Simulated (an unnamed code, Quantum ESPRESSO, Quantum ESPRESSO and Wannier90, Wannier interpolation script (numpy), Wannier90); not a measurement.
## free-standing triangular W monolayer, spacing 3.069 A: intrinsic Hall effects

Wanted: a Wannier model of free-standing triangular W monolayer, spacing 3.069 A with spin–orbit coupling, checked against the run, and its Hall response.

Method: PBE, plane waves, spinors with spin–orbit coupling; Wannier interpolation, in Quantum ESPRESSO and Wannier90.

## Step 1: The structure

The cell holds 1 atom: 1 W. Cell: a = 3.069 Å, b = 3.069 Å, c = 14.000 Å, α = 90.0°, β = 90.0°, γ = 120.0°. model lattice. Vacuum lies along c.

 

## Step 2: The state with spin–orbit coupling

Anomalous and spin Hall currents need spin–orbit coupling here, so the states are spinors from the start. The run fixes the density and the energy scale for the windows of the Wannier step. With the coupling on, the direction of the moments lowers the symmetry and decides which components may be finite.

Starting order: parallel moments, majority spin along (0.00, 0.00, 1.00).

Contents of scf.in:

```
&control
  calculation = 'scf', prefix = 'w', outdir = './tmp', pseudo_dir = './pseudo'
/
&system
  ibrav = 0, nat = 1, ntyp = 1
  ecutwfc = 63
  occupations = 'smearing', smearing = 'fd', degauss = 0.003675
  nbnd = 29
  noncolin = .true., lspinorb = .true.
  starting_magnetization(1) = 0.107, angle1(1) = 0.0000, angle2(1) = 0.0000
/
&electrons
  conv_thr = 1e-09, mixing_beta = 0.4, mixing_mode = 'plain', electron_maxstep = 100
/
CELL_PARAMETERS angstrom
 3.06900000 0.00000000 0.00000000
 -1.53450000 2.65783200 0.00000000
 0.00000000 0.00000000 14.00000000
ATOMIC_SPECIES
 W 1.0 W.upf
ATOMIC_POSITIONS crystal
 W 0.00000000 0.00000000 0.50000000
K_POINTS automatic
 8 8 1 0 0 0
```

Command:

```console
OMP_NUM_THREADS=1 mpirun -n 2 pw.x -nk 2 -in scf.in > scf.out
```

Output:

```text
[excerpt: banner, timings and solver notes left out]
Program PWSCF v.7.5 starts
     bravais-lattice index     =            0
     lattice parameter (alat)  =       5.7996  a.u.
     unit-cell volume          =     770.6356 (a.u.)^3
     number of atoms/cell      =            1
     number of atomic types    =            1
     number of electrons       =        14.00
     number of Kohn-Sham states=           29
     kinetic-energy cutoff     =      63.0000  Ry
     charge density cutoff     =     252.0000  Ry
     scf convergence threshold =      1.0E-09
     mixing beta               =       0.4000
     number of iterations used =            8  plain     mixing
     Exchange-correlation= PBE
                           (   1   4   3   4   0   0   0)
     Noncollinear calculation with spin-orbit
     celldm(1)=   5.799569  celldm(2)=   0.000000  celldm(3)=   0.000000
     celldm(4)=   0.000000  celldm(5)=   0.000000  celldm(6)=   0.000000
     crystal axes: (cart. coord. in units of alat)
               a(1) = (   1.000000   0.000000   0.000000 )
               a(2) = (  -0.500000   0.866025   0.000000 )
               a(3) = (   0.000000   0.000000   4.561746 )
     reciprocal axes: (cart. coord. in units 2 pi/alat)
               b(1) = (  1.000000  0.577350 -0.000000 )
               b(2) = (  0.000000  1.154701  0.000000 )
               b(3) = (  0.000000 -0.000000  0.219214 )
     PseudoPot. # 1 for W  read from file:
     ./pseudo/W.upf
     Pseudo is Norm-conserving + core correction, Zval = 14.0
     Generated using ONCVPSP code by D. R. Hamann
     atomic species   valence    mass     pseudopotential
     W                14.00     1.00000     W ( 1.00)
     24 Sym. Ops., with inversion, found
   Cartesian axes
     site n.     atom                  positions (alat units)
         1        W      tau(   1) = (   0.0000000   0.0000000   2.2808732  )
     number of k points=    10  Fermi-Dirac smearing, width (Ry)=  0.0037
                       cart. coord. in units 2pi/alat
        k(    1) = (   0.0000000   0.0000000   0.0000000), wk =   0.0156250
        k(    2) = (   0.0000000   0.1443376   0.0000000), wk =   0.0937500
        k(    3) = (   0.0000000   0.2886751   0.0000000), wk =   0.0937500
        k(    4) = (   0.0000000   0.4330127   0.0000000), wk =   0.0937500
        k(    5) = (   0.0000000  -0.5773503   0.0000000), wk =   0.0468750
        k(    6) = (   0.1250000   0.2165063   0.0000000), wk =   0.0937500
        k(    7) = (   0.1250000   0.3608439   0.0000000), wk =   0.1875000
        k(    8) = (   0.1250000   0.5051815   0.0000000), wk =   0.1875000
[... cut ...]
          k = 0.1250 0.3608 0.0000 (  6502 PWs)   bands (ev):
   -75.1135 -74.7976 -46.3557 -46.2956 -36.7435 -36.5832 -36.3411 -36.2609
    -3.9284  -3.6797  -2.1918  -2.1896  -1.8837  -1.8430  -1.3616  -0.1140
     0.3432   0.6351   1.7308   2.0173   3.4781   4.1831   5.6115   5.8695
     6.9150   7.2307   7.2444   7.4683   8.7713
          k = 0.1250 0.5052 0.0000 (  6511 PWs)   bands (ev):
   -75.1072 -74.7913 -46.3753 -46.3176 -36.7684 -36.6648 -36.3495 -36.3293
    -3.7224  -3.4907  -2.4858  -2.1103  -1.2199  -0.6118  -0.5157  -0.1922
     0.3498   0.6424   3.2588   3.5502   4.8272   5.5822   5.7689   6.0876
     7.4854   7.7356   8.2704   8.5983   9.0282
          k = 0.2500 0.4330 0.0000 (  6501 PWs)   bands (ev):
   -75.1072 -74.7913 -46.3751 -46.3174 -36.7576 -36.6513 -36.3648 -36.3418
    -2.5226  -2.3924  -2.3446  -2.2121  -2.0964  -1.8456  -1.1480  -0.6827
    -0.1163   0.5877   3.5466   3.8554   4.9537   5.7500   6.2890   6.6682
     7.2443   7.4860   8.4602   8.7224   8.8961
          k = 0.2500 0.5774 0.0000 (  6490 PWs)   bands (ev):
   -75.1046 -74.7887 -46.3831 -46.3264 -36.7608 -36.6777 -36.3778 -36.3762
    -2.6490  -2.4370  -2.1024  -1.7709  -1.3910  -1.2768  -1.0149  -0.9842
    -0.5206   0.7817   4.2672   4.6675   5.2361   5.4569   6.1488   7.1026
     7.7054   8.0283   8.8521   9.1263   9.4548
     the Fermi energy is    -1.0943 ev
!    total energy              =    -151.69145431 Ry
     estimated scf accuracy    <          4.8E-10 Ry
     smearing contrib. (-TS)   =      -0.00142847 Ry
     internal energy E=F+TS    =    -151.69002584 Ry
     The total energy is F=E-TS. E is the sum of the following terms:
     one-electron contribution =    -318.38584494 Ry
     hartree contribution      =     155.46069556 Ry
     xc contribution           =     -32.78836713 Ry
     ewald contribution        =      44.02349067 Ry
     total magnetization       =    -0.00    -0.00     1.02 Bohr mag/cell
     absolute magnetization    =     1.03 Bohr mag/cell
     convergence has been achieved in  16 iterations
     XML data file, charge density, pseudopotentials, collected wavefunctions
     Called by init_run:
     Called by electrons:
     Called by c_bands:
     Called by *egterg:
     Called by h_psi:
                                        0.00s GPU  (     367 calls)
     General routines
     Parallel routines
=------------------------------------------------------------------------------=
   JOB DONE.
=------------------------------------------------------------------------------=
=------------------------------------------------------------------------------=
   JOB DONE.
=------------------------------------------------------------------------------=
```

Elapsed: 50 s, on 2 MPI ranks of Arm Neoverse V2, shared host; 99 s of CPU time.

Numbers from this step:

```yaml
fermi_energy: -1.094 eV
magnetization: 0, 0, 1.02 μB
absolute_magnetization: 1.03 μB
```

Spin moment in the sphere by atom:

```csv
atom,x (μB),y (μB),z (μB),size
W1,0.000,0.000,0.698,0.698
```

The run ends ferromagnetic, in the typed pattern.

## Step 3: Reference path

A path that lies mostly off the mesh serves as the test of the interpolation.

Contents of bands.in:

```
&control
  calculation = 'bands', prefix = 'w', outdir = './tmp', pseudo_dir = './pseudo', verbosity = 'low'
/
&system
  ibrav = 0, nat = 1, ntyp = 1
  ecutwfc = 63
  occupations = 'smearing', smearing = 'fd', degauss = 0.003675
  nbnd = 29
  noncolin = .true., lspinorb = .true.
  starting_magnetization(1) = 0.107, angle1(1) = 0.0000, angle2(1) = 0.0000
/
&electrons
  conv_thr = 1e-09, mixing_beta = 0.4, mixing_mode = 'plain', electron_maxstep = 100, diago_full_acc = .true.
/
CELL_PARAMETERS angstrom
 3.06900000 0.00000000 0.00000000
 -1.53450000 2.65783200 0.00000000
 0.00000000 0.00000000 14.00000000
ATOMIC_SPECIES
 W 1.0 W.upf
ATOMIC_POSITIONS crystal
 W 0.00000000 0.00000000 0.50000000
K_POINTS crystal_b
4
 0.00000000 0.00000000 0.00000000 10
 0.50000000 0.00000000 0.00000000 10
 0.33333333 0.33333334 0.00000000 10
 0.00000000 0.00000000 0.00000000 10
```

Command:

```console
OMP_NUM_THREADS=1 mpirun -n 2 pw.x -nk 2 -in bands.in > bands.out
```

Output:

```text
[excerpt: banner, timings and solver notes left out]
[banner, memory and clock lines left out]
     bravais-lattice index     =            0
     lattice parameter (alat)  =       5.7996  a.u.
     unit-cell volume          =     770.6356 (a.u.)^3
     number of atoms/cell      =            1
     number of atomic types    =            1
     number of electrons       =        14.00
     number of Kohn-Sham states=           29
     kinetic-energy cutoff     =      63.0000  Ry
     charge density cutoff     =     252.0000  Ry
     Exchange-correlation= PBE
[...]
-0.4771  -0.0461   0.8397   1.2327   1.3426   1.7478   3.5035   3.7471
     4.4448   4.6950   5.2492   5.5252   7.9188
          k = 0.0000 0.0000 0.0000 (  6577 PWs)   bands (ev):
   -75.1320 -74.8162 -46.2973 -46.2297 -36.6812 -36.3259 -36.3181 -36.0333
    -6.6518  -6.4091  -2.5230  -1.4078  -1.1550  -1.0827  -0.7554  -0.4997
    -0.4898   0.1192   0.7890   1.1807   1.2805   1.6778   3.4371   3.6800
     4.3493   4.5953   5.1865   5.4636   7.8244
     XML data file, pseudopotentials, collected wavefunctions
                                        0.00s GPU  (    1153 calls)
                                        0.00s GPU  (    1153 calls)
```

It took 88 s on 2 MPI ranks.

## Step 4: States on the Wannier mesh

This interface needs every point of a uniform mesh, without symmetry, and many empty states for the outer window.

Contents of nscf.in:

```
&control
  calculation = 'nscf', prefix = 'w', outdir = './tmp', pseudo_dir = './pseudo', verbosity = 'low'
/
&system
  ibrav = 0, nat = 1, ntyp = 1
  ecutwfc = 63
  occupations = 'smearing', smearing = 'fd', degauss = 0.003675
  nbnd = 89
  noncolin = .true., lspinorb = .true.
  starting_magnetization(1) = 0.107, angle1(1) = 0.0000, angle2(1) = 0.0000
  nosym = .true., noinv = .true.
/
&electrons
  conv_thr = 1e-09, mixing_beta = 0.4, mixing_mode = 'plain', electron_maxstep = 100, diago_full_acc = .true.
/
CELL_PARAMETERS angstrom
 3.06900000 0.00000000 0.00000000
 -1.53450000 2.65783200 0.00000000
 0.00000000 0.00000000 14.00000000
ATOMIC_SPECIES
 W 1.0 W.upf
ATOMIC_POSITIONS crystal
 W 0.00000000 0.00000000 0.50000000
K_POINTS crystal
25
 0.0000000000 0.0000000000 0.0000000000 0.04000000
 0.0000000000 0.2000000000 0.0000000000 0.04000000
 0.0000000000 0.4000000000 0.0000000000 0.04000000
 ... (the rest of the uniform mesh)
```

Command:

```console
OMP_NUM_THREADS=1 mpirun -n 2 pw.x -nk 2 -in nscf.in > nscf.out
```

Output:

```text
[excerpt: banner, timings and solver notes left out]
[banner, memory and clock lines left out]
     bravais-lattice index     =            0
     lattice parameter (alat)  =       5.7996  a.u.
     unit-cell volume          =     770.6356 (a.u.)^3
     number of atoms/cell      =            1
     number of atomic types    =            1
     number of electrons       =        14.00
     number of Kohn-Sham states=           89
     kinetic-energy cutoff     =      63.0000  Ry
     charge density cutoff     =     252.0000  Ry
[...]
18.6705  18.8286  18.9185  19.1492  19.2237  19.5896  19.6857  20.0830
    20.3387  20.5966  20.8171  21.2801  22.2510  22.5085  22.8549  23.2145
    23.4410  23.5983  23.8004  23.9526  24.0111  24.0979  24.8861  25.2819
    25.3312  25.6301  25.8649  25.8732  26.2381  26.3165  27.2177  27.4700
    27.7590
     the Fermi energy is    -0.9715 ev
     (compare with:    -1.0943 eV, computed in scf)
     XML data file, pseudopotentials, collected wavefunctions
                                        0.00s GPU  (     940 calls)
                                        0.00s GPU  (     940 calls)
```

The job ended after 5.1 min (2 MPI ranks).

## Step 5: The interface to Wannier90

Overlaps between neighbouring points give spreads and the position operator; the spin matrices serve the spin current.

Contents of pw2wan.in:

```
&inputpp
  outdir = './tmp', prefix = 'w', seedname = 'w'
  write_mmn = .true., write_amn = .true., write_spn = .true., spn_formatted = .true.
/
```

Command:

```console
OMP_NUM_THREADS=1 mpirun -n 2 pw2wannier90.x -in pw2wan.in > pw2wannier90.out
```

Output:

```text
[excerpt: banner, timings and solver notes left out]
[banner, memory and clock lines left out]
     Reading nscf_save data
     ./tmp/w.save/
     IMPORTANT: XC functional enforced from input :
     Exchange-correlation= PBE
                           (   1   4   3   4   0   0   0)
     Any further DFT definition will be discarded
     Please, verify this is what you really want
     Reading collected, re-writing distributed wavefunctions
      Spin CASE ( non-collinear )
  Wannier mode is: standalone
  -----------------
  *** Reading nnkp
  -----------------
[...]
0.000000    0.000000    2.280873  1  1  1    1.000000
[... cut ...]
  *** Compute  A projections
  Number of local k points =       25
  AMN calculated
  ---------------
  *** Compute  M
  ---------------
  Number of local k points =       25
  MMN calculated
  ------------------
  *** Compute  Spin
  ------------------
  Number of local k points =       25
  SPIN calculated
  *** Orbital terms are not computed
  *** SHC terms are not computed
  ----------------
  *** Write bands
  ----------------
  *** Plot info is not printed
  *** Parity info is not printed
  ------------
  *** Stop pp
  ------------
     Internal routines:
     Internal routines:
```

Run time: 35 s. Hardware: 2 MPI ranks; 69 s of CPU time.

## Step 6: Another try

This run tests a mistake that is easy to make.

Contents of w.win:

```
num_wann = 18
num_bands = 81
exclude_bands = 1-8
dis_win_max = 26.43
dis_froz_max = 9.25
dis_num_iter = 100
dis_conv_tol = 1e-7
dis_mix_ratio = 0.8
num_iter = 0
conv_tol = 1e-6
conv_window = 4
num_print_cycles = 50
guiding_centres = true
spinors = true
spn_formatted = true
write_u_matrices = true
begin projections
f=0.000000,0.000000,0.500000:s;p;d
end projections
begin unit_cell_cart
ang
 3.06900000 0.00000000 0.00000000
 -1.53450000 2.65783200 0.00000000
 0.00000000 0.00000000 14.00000000
end unit_cell_cart
begin atoms_frac
W 0.00000000 0.00000000 0.50000000
end atoms_frac
mp_grid = 5 5 1
begin kpoints
 0.0000000000 0.0000000000 0.0000000000
 0.0000000000 0.2000000000 0.0000000000
 0.0000000000 0.4000000000 0.0000000000
 ... (the rest of the uniform mesh)
end kpoints
```

Command:

```console
OMP_NUM_THREADS=1 wannier90.x w > wannier90_bad.out
```

Output:

```text
[excerpt: banners, tables of k-points and intermediate centres left out]
                                    SYSTEM
                                    ------
                              Lattice Vectors (Ang)
                    a_1     3.069000   0.000000   0.000000
                    a_2    -1.534500   2.657832   0.000000
                    a_3     0.000000   0.000000  14.000000
                   Unit Cell Volume:     114.19641  (Ang^3)
                        Reciprocal-Space Vectors (Ang^-1)
                    b_1     2.047307   1.182013  -0.000000
                    b_2     0.000000   2.364027   0.000000
                    b_3     0.000000  -0.000000   0.448799
 *----------------------------------------------------------------------------*
 |   Site       Fractional Coordinate          Cartesian Coordinate (Ang)     |
 +----------------------------------------------------------------------------+
 | w    1   0.00000   0.00000   0.50000   |    0.00000   0.00000   7.00000    |
 *----------------------------------------------------------------------------*
                                ------------
                                K-POINT GRID
                                ------------
[... cut ...]
 +----------------------------------------------------------------------------+
 |                        Shell   # Nearest-Neighbours                        |
 |                        -----   --------------------                        |
 |                          1               2                                 |
 |                          2               6                                 |
 +----------------------------------------------------------------------------+
 | Completeness relation is fully satisfied [Eq. (B1), PRB 56, 12847 (1997)]  |
 +----------------------------------------------------------------------------+
 |                  b_k Vectors (Ang^-1) and Weights (Ang^2)                  |
 |                  ----------------------------------------                  |
 |            No.         b_k(x)      b_k(y)      b_k(z)        w_b           |
 |            ---        --------------------------------     --------        |
 +----------------------------------------------------------------------------+
 |                           b_k Directions (Ang^-1)                          |
 |                           -----------------------                          |
 |            No.           x           y           z                         |
 |            ---        --------------------------------                     |
 +----------------------------------------------------------------------------+
 Starting a new Wannier90 calculation ...
 Reading overlaps from w.mmn
 Reading projections from w.amn
 *------------------------------- DISENTANGLE --------------------------------*
 +----------------------------------------------------------------------------+
 |                              Energy  Windows                               |
 |                              ---------------                               |
 |                   Outer:   -6.65175  to   26.43000  (eV)                   |
 |                   Inner:   -6.65175  to    9.25000  (eV)                   |
 +----------------------------------------------------------------------------+
 ERROR AT K-POINT    1 THERE ARE 23 BANDS INSIDE THE INNER WINDOW AND ONLY18 TARGET BANDS
BANDS: (eV)  -6.65175   -6.40910   -2.52303   -1.40776   -1.15498   -1.08269   -0.75544   -0.49969   -0.48984    0.11915
   0.78897    1.18070    1.28045    1.67784    3.43708    3.67996    4.34932    4.59531    5.18650    5.46361
   7.82444    8.00492    9.04464    9.40284   12.30863   12.43784   12.73085   13.02231   14.45157   14.80799
  17.40505   17.57002   18.31690   18.31925   18.33793   18.39806   18.62835   18.64296   18.68269   19.32457
  20.45017   20.59965   20.60766   21.06445   21.38134   21.71312   21.89897   22.03937   22.14518   22.23468
  22.90680   22.96920   23.03213   23.66360   23.69846   23.78589   23.88300   24.03731   24.67045   24.81331
  24.88837   25.01289   25.07349   25.11401   25.12177   25.12503   25.20121   25.23957   25.24905   25.33040
  25.33360   25.34951   25.47976   25.49485   25.64205   25.65167   25.71918   25.78179   26.33539
 Exiting.......
 dis_windows: More states in the frozen window than target WFs
 (rank: 0)
```

The input was rejected at the start.

The program's message: “dis_windows: More states in the frozen window than target WFs”

The fault put into the input: more frozen states than functions.

Every frozen state needs a function of its own, and at some k-point this window holds more states than there are functions. The top of the frozen window has to come down.

[end of part 1 of 3]

[Logs and program files are shortened in this print: banners, set-up blocks, solver, clock and traceback lines can be left out without a mark of their own.]

[Logs are printed without paths, hosts, clocks, repeated set-up lines and the standing remarks that a program may print on its own settings, such as how far it seeks lower states.]

[Hosts, paths, dates, database ids (printed as entryN), source tags and the programs' standing remarks are cut or masked in the printed files.]

[Where a cell is said to come from a database of computed structures, the database is the Materials Project.]

[Lattice constants of own cells that a recipe calls measured were typed without a cited source.]
